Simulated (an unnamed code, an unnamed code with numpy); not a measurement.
# BN (2H polytype, cell built by hand): band edges, effective masses and transport, part 2 of 2

How do electrons and holes move in BN (2H polytype, cell built by hand)? Find the band edges, their curvature and the transport coefficients against doping.

unnamed code; DFT r2SCAN, scalar-relativistic, plane waves, PAW; PAW set soft_1.

So far, gap on the ground-state mesh (eV): step 2 (a first look on a coarse mesh) 5.81; step 3 (relaxing cell and atoms, k-mesh 9×9×6, smearing width 0.02 eV) 5.74; step 6 (k-mesh 9×9×6, smearing width 0.01 eV, other band count) 5.74.

### Step 7. Boltzmann transport at constant relaxation time

Boltzmann transport with one relaxation time: doping only moves the chemical potential, and τ drops out of the Seebeck and Hall coefficients.

This step: DFT r2SCAN, scalar-relativistic, plane waves, PAW; PAW set soft_1 (unnamed code with numpy post-processing).

This step gave:

- hole density-of-states mass at 300 K: 1.51 m_e, all valleys
- electron density-of-states mass at 300 K: 0.674 m_e, all valleys; rough where light
- gap used: 5.744 eV

Rigid bands, constant relaxation time; rows that the mesh does not resolve are left out; y agrees with x. Transport, by row, the first 40 of 46 rows:

| T (K) | doping (cm^-3, + holes) | mu - E_VBM (eV) | S x (uV/K) | S z (uV/K) | sigma/tau x (1/(Ω m s)) | sigma/tau z (1/(Ω m s)) | kappa_e/tau x (W/(m K s)) | kappa_e/tau z (W/(m K s)) | S² sigma/tau x (W/(m K² s)) | S² sigma/tau z (W/(m K² s)) | R_H, B along z (cm³/C) | Lorenz number (1e-8 V²/K²) | conductivity mass (m_e) | minority/majority carriers | mean S with tau ~ 1/DOS (uV/K) |
| --- | --- | --- | --- | --- | --- | --- | --- | --- | --- | --- | --- | --- | --- | --- | --- |
| 300 | -1.00e21 | 6.271 | -19.7 | -17.7 | 5.17e19 | 8.53e19 | 3.75e14 | 6.46e14 | 2.00e10 | 2.67e10 | -0.00623 | 2.46 | 0.448 | 2.10e-107 | -11.1 |
| 300 | -3.00e20 | 5.984 | -44.3 | -45 | 1.66e19 | 2.78e19 | 1.17e14 | 1.92e14 | 3.26e10 | 5.63e10 | -0.0207 | 2.33 | 0.416 | 4.60e-102 | -26.6 |
| 300 | -1.00e19 | 5.742 | -248.9 | -247.6 | 5.54e17 | 9.61e17 | 3.20e12 | 5.46e12 | 3.43e10 | 5.89e10 | -0.623 | 1.91 | 0.409 | 1.60e-96 | -203.7 |
| 300 | -3.00e18 | 5.706 | -348.8 | -347.6 | 1.66e17 | 2.88e17 | 9.39e11 | 1.61e12 | 2.02e10 | 3.48e10 | -2.08 | 1.87 | 0.409 | 2.10e-95 | -300.3 |
| 300 | -1.00e18 | 5.676 | -442.3 | -441.1 | 5.53e16 | 9.61e16 | 3.11e11 | 5.33e11 | 1.08e10 | 1.87e10 | -6.23 | 1.86 | 0.409 | 2.00e-94 | -392.9 |
| 300 | -1.00e17 | 5.616 | -640.3 | -639.1 | 5.53e15 | 9.61e15 | 3.10e10 | 5.31e10 | 2.27e9 | 3.92e9 | -62.3 | 1.86 | 0.409 | 2.10e-92 | -590.3 |
| 300 | 1.00e17 | 0.1587 | 742.2 | 739.6 | 3.36e15 | 2.21e15 | 1.80e10 | 1.23e10 | 1.85e9 | 1.21e9 | 104 | 1.81 | 0.946 | 2.10e-92 | 703.2 |
| 300 | 1.00e18 | 0.099 | 543.9 | 541.3 | 3.36e16 | 2.21e16 | 1.81e11 | 1.23e11 | 9.95e9 | 6.48e9 | 10.4 | 1.81 | 0.946 | 2.10e-94 | 504.9 |
| 300 | 3.00e18 | 0.0702 | 449.4 | 446.9 | 1.01e17 | 6.64e16 | 5.44e11 | 3.71e11 | 2.04e10 | 1.33e10 | 3.47 | 1.81 | 0.945 | 2.30e-95 | 410.6 |
| 300 | 1.00e19 | 0.0376 | 346.4 | 344.1 | 3.38e17 | 2.22e17 | 1.83e12 | 1.25e12 | 4.05e10 | 2.62e10 | 1.04 | 1.83 | 0.943 | 1.90e-96 | 308 |
| 300 | 3.00e19 | 0.0051 | 253.9 | 252.3 | 1.02e18 | 6.65e17 | 5.64e12 | 3.85e12 | 6.57e10 | 4.24e10 | 0.34 | 1.87 | 0.938 | 1.80e-97 | 216.8 |
| 300 | 1.00e20 | -0.0405 | 158.4 | 159.5 | 3.44e18 | 2.22e18 | 2.02e13 | 1.38e13 | 8.63e10 | 5.65e10 | 0.0975 | 1.99 | 0.929 | 9.40e-99 | 124.3 |
| 300 | 3.00e20 | -0.1071 | 87.8 | 93.4 | 1.02e19 | 6.73e18 | 6.66e13 | 4.56e13 | 7.89e10 | 5.87e10 | 0.0297 | 2.19 | 0.932 | 2.40e-100 | 60 |
| 300 | 1.00e21 | -0.2439 | 45.6 | 54.7 | 3.18e19 | 2.36e19 | 2.32e14 | 1.77e14 | 6.61e10 | 7.04e10 | 0.00765 | 2.45 | 0.97 | 3.60e-103 | 23 |
| 600 | -1.00e21 | 6.267 | -39.7 | -40.9 | 5.14e19 | 8.64e19 | 7.29e14 | 1.24e15 | 8.09e10 | 1.45e11 | -0.00624 | 2.37 | 0.447 | 2.90e-54 | -22.8 |
| 600 | -3.00e20 | 5.976 | -84.8 | -84.2 | 1.64e19 | 2.74e19 | 2.15e14 | 3.62e14 | 1.18e11 | 1.94e11 | -0.0207 | 2.19 | 0.42 | 2.70e-51 | -56.5 |
| 600 | -1.00e20 | 5.837 | -152 | -150.1 | 5.55e18 | 9.38e18 | 6.67e13 | 1.13e14 | 1.28e11 | 2.11e11 | -0.0622 | 2.01 | 0.413 | 1.20e-49 | -114.7 |
| 600 | -3.00e19 | 5.744 | -243.9 | -241.7 | 1.66e18 | 2.84e18 | 1.90e13 | 3.21e13 | 9.90e10 | 1.66e11 | -0.207 | 1.89 | 0.411 | 2.40e-48 | -200.2 |
| 600 | -1.00e19 | 5.678 | -334.9 | -332.6 | 5.55e17 | 9.49e17 | 6.21e12 | 1.05e13 | 6.22e10 | 1.05e11 | -0.622 | 1.86 | 0.411 | 2.60e-47 | -288.5 |
| 600 | -3.00e18 | 5.612 | -437.3 | -435 | 1.66e17 | 2.85e17 | 1.85e12 | 3.13e12 | 3.18e10 | 5.39e10 | -2.07 | 1.84 | 0.411 | 3.10e-46 | -389.9 |
| 600 | -1.00e18 | 5.555 | -531.6 | -529.3 | 5.55e16 | 9.50e16 | 6.15e11 | 1.04e12 | 1.57e10 | 2.66e10 | -6.22 | 1.84 | 0.411 | 2.80e-45 | -483.8 |
| 600 | -1.00e17 | 5.435 | -729.8 | -727.6 | 5.55e15 | 9.50e15 | 6.15e10 | 1.04e11 | 2.95e9 | 5.03e9 | -62.2 | 1.84 | 0.411 | 2.80e-43 | -681.9 |
| 600 | 1.00e17 | 0.3696 | 827.9 | 835.6 | 3.37e15 | 2.26e15 | 3.76e10 | 2.83e10 | 2.31e9 | 1.58e9 | 92.9 | 1.92 | 0.939 | 2.80e-43 | 782.7 |
| 600 | 1.00e18 | 0.2504 | 629.5 | 637.3 | 3.37e16 | 2.26e16 | 3.76e11 | 2.83e11 | 1.34e10 | 9.16e9 | 9.29 | 1.92 | 0.939 | 2.80e-45 | 584.3 |
| 600 | 3.00e18 | 0.1933 | 534.9 | 542.8 | 1.01e17 | 6.77e16 | 1.13e12 | 8.50e11 | 2.89e10 | 1.99e10 | 3.09 | 1.92 | 0.939 | 3.10e-46 | 489.8 |
| 600 | 1.00e19 | 0.13 | 431.5 | 439.5 | 3.37e17 | 2.26e17 | 3.78e12 | 2.84e12 | 6.28e10 | 4.36e10 | 0.926 | 1.93 | 0.939 | 2.70e-47 | 386.6 |
| 600 | 3.00e19 | 0.0703 | 338 | 346.4 | 1.01e18 | 6.78e17 | 1.14e13 | 8.61e12 | 1.16e11 | 8.13e10 | 0.307 | 1.94 | 0.939 | 2.90e-48 | 293.3 |
| 600 | 1.00e20 | -0.0022 | 238.2 | 247.8 | 3.36e18 | 2.27e18 | 3.92e13 | 2.95e13 | 1.91e11 | 1.39e11 | 0.0899 | 2 | 0.939 | 2.10e-49 | 194.6 |
| 600 | 3.00e20 | -0.0868 | 155.5 | 167.5 | 9.97e18 | 6.90e18 | 1.24e14 | 9.45e13 | 2.41e11 | 1.93e11 | 0.0284 | 2.13 | 0.945 | 1.40e-50 | 114.2 |
| 600 | 1.00e21 | -0.2326 | 89.5 | 103.3 | 3.18e19 | 2.44e19 | 4.40e14 | 3.50e14 | 2.55e11 | 2.61e11 | 0.0076 | 2.33 | 0.96 | 2.50e-52 | 54.8 |
| 900 | -1.00e21 | 6.26 | -59.2 | -60.9 | 5.11e19 | 8.62e19 | 1.05e15 | 1.79e15 | 1.79e11 | 3.19e11 | -0.00625 | 2.3 | 0.449 | 2.10e-36 | -35.1 |
| 900 | -3.00e20 | 5.961 | -118.9 | -118.8 | 1.63e19 | 2.72e19 | 3.03e14 | 5.12e14 | 2.30e11 | 3.84e11 | -0.0208 | 2.08 | 0.425 | 3.30e-34 | -83.7 |
| 900 | -1.00e20 | 5.806 | -196.3 | -195 | 5.50e18 | 9.25e18 | 9.53e13 | 1.62e14 | 2.12e11 | 3.52e11 | -0.0622 | 1.93 | 0.418 | 7.20e-33 | -154.3 |
| 900 | -3.00e19 | 5.687 | -293.3 | -291.5 | 1.65e18 | 2.80e18 | 2.77e13 | 4.70e13 | 1.42e11 | 2.38e11 | -0.207 | 1.86 | 0.415 | 1.10e-31 | -247.5 |
| 900 | -1.00e19 | 5.594 | -385.9 | -384.1 | 5.52e17 | 9.34e17 | 9.13e12 | 1.55e13 | 8.22e10 | 1.38e11 | -0.622 | 1.84 | 0.415 | 1.10e-30 | -338.8 |
| 900 | -3.00e18 | 5.498 | -488.9 | -487.1 | 1.66e17 | 2.80e17 | 2.73e12 | 4.63e12 | 3.96e10 | 6.66e10 | -2.07 | 1.83 | 0.415 | 1.30e-29 | -441.3 |
| 900 | -1.00e18 | 5.412 | -583.4 | -581.5 | 5.52e16 | 9.35e16 | 9.08e11 | 1.54e12 | 1.88e10 | 3.16e10 | -6.22 | 1.83 | 0.415 | 1.20e-28 | -535.6 |
| 900 | -1.00e17 | 5.234 | -781.7 | -779.9 | 5.52e15 | 9.35e15 | 9.08e10 | 1.54e11 | 3.37e9 | 5.69e9 | -62.2 | 1.83 | 0.415 | 1.20e-26 | -733.9 |
| 900 | 1.00e17 | 0.6023 | 884.3 | 899.7 | 3.30e15 | 2.34e15 | 5.80e10 | 4.69e10 | 2.58e9 | 1.89e9 | 86.2 | 2.02 | 0.945 | 1.20e-26 | 833.3 |
| 900 | 1.00e18 | 0.4236 | 686 | 701.4 | 3.30e16 | 2.34e16 | 5.80e11 | 4.69e11 | 1.55e10 | 1.15e10 | 8.62 | 2.02 | 0.945 | 1.20e-28 | 634.9 |

Mean of the diagonal. Seebeck coefficient against p-type doping:

| p-type doping (cm^-3) | 300 K (μV/K) | 600 K (μV/K) | 900 K (μV/K) |
| --- | --- | --- | --- |
| 1.0e17 | 741 | 830 | 890 |
| 1.0e18 | 543 | 632 | 691 |
| 3.0e18 | 449 | 538 | 596 |
| 1.0e19 | 346 | 434 | 493 |
| 3.0e19 | 253 | 341 | 399 |
| 1.0e20 | 159 | 241 | 298 |
| 3.0e20 | 89.7 | 160 | 212 |
| 1.0e21 | 48.6 | 94.1 | 133 |

Table of density of states by energy, zero at the valence-band maximum; read off at these points:

| energy (eV) | density of states (states/eV/cell) |
| --- | --- |
| -1.50 | 0.662 |
| -1.25 | 0.588 |
| -1.00 | 0.443 |
| -0.75 | 0.361 |
| -0.50 | 0.262 |
| -0.25 | 0.159 |
| 0.00 | 0.02 |
| 0.25 | 0 |
| 0.50 | 0 |
| 0.75 | 0 |
| 1.00 | 0 |
| 1.25 | 0 |
| 1.50 | 0 |
| 1.75 | 0 |
| 2.00 | 0 |
| 2.25 | 0 |
| 2.50 | 0 |
| 2.75 | 0 |
| 3.00 | 0 |
| 3.25 | 0 |
| 3.50 | 0 |
| 3.75 | 0 |
| 4.00 | 0 |
| 4.25 | 0 |
| 4.50 | 0 |
| 4.75 | 0 |
| 5.00 | 0 |
| 5.25 | 0 |
| 5.50 | 0 |
| 5.75 | 0.00725 |
| 6.00 | 0.046 |
| 6.25 | 0.0697 |
| 6.50 | 0.089 |
| 6.75 | 0.104 |
| 7.00 | 0.124 |

Settings: bands on 18×18×8 points, 1203 star functions (5 a point), sums on 105×105×55; no shift of the gap.

The thermal density-of-states mass of electrons, 0.67 mₑ, agrees with 0.66 mₑ from the curvature and the valley count.

### Step 8. Results

```json
{
 "gap": "5.744 eV, indirect",
 "valence-band maximum": "Γ",
 "conduction-band minimum": "K",
 "electron masses (mₑ)": "0.296, 0.497, 0.497",
 "electron valleys": "2",
 "hole masses along [100], from the top branch down (mₑ)": "1.31, 0.339",
 "hole masses along [001], from the top branch down (mₑ)": "1.24, 1.24",
 "Seebeck coefficient at 300 K, n-type 1e19 cm⁻³ (x, y, z)": "-249, -249, -248 µV/K",
 "Seebeck coefficient at 300 K, p-type 1e19 cm⁻³ (x, y, z)": "346, 346, 344 µV/K"
}
```

In words: BN (2H polytype, cell built by hand) has an indirect gap of 5.74 eV at this level, from Γ to K, with conductivity masses of 0.41 mₑ (from the curvature) for electrons and 0.95 mₑ (thermal average) for holes. The conduction valley is anisotropic: its heaviest mass is 1.7 times its lightest. The valence top is 2-fold degenerate, so holes have several branches whose masses depend on direction. Between 1e17 and 1e18 cm⁻³ the Seebeck coefficient of holes falls by 198 µV/K, the (k/e) ln 10 = 198 µV/K a decade of a non-degenerate gas. The Lorenz number goes from 1.81 there (1.86 for one parabolic band at constant τ) to 2.45 at 1e21 cm⁻³, near the degenerate limit of 2.44, in 1e-8 V²/K². Semilocal functionals usually give gaps that are too small, and light masses that are too light along with them. The PAW files were made for PBE, whichever functional acts on the valence electrons. The cell was built by hand with ideal stacking and relaxed free-standing, without a substrate.

Wall times in the study that this comes from, which may hold more runs than are used here (unnamed code, r2SCAN, BN, 4 atoms, cutoff 600 eV), all on 4 threads of AMD EPYC (Zen 3), shared host:

| run | k-mesh | dense mesh | runs | wall time |
| --- | --- | --- | --- | --- |
| SCF | 9×9×4 | – | 1 | 2.4 s |
| cell relaxation | 9×9×6 | – | 2 | 7.2 to 12 s each |
| SCF, dense-mesh levels and bands, from a saved state | 9×9×6 | 18×18×8 | 1 | 7.2 s |
| SCF and states at listed k-points, from a saved state | 9×9×6 | – | 1 | 4.9 s |

Each time is that of one step. Some steps read the files of earlier runs, which need not all be listed here.

[Launcher and loader lines and one remark on files are left out of these logs.]

[Logs are printed without paths, hosts, clocks, repeated set-up lines and the standing remarks that a program may print on its own settings, such as how far it seeks lower states.]

[Hosts, paths, dates, database ids (printed as entryN), source tags and the programs' standing remarks are cut or masked in the printed files.]
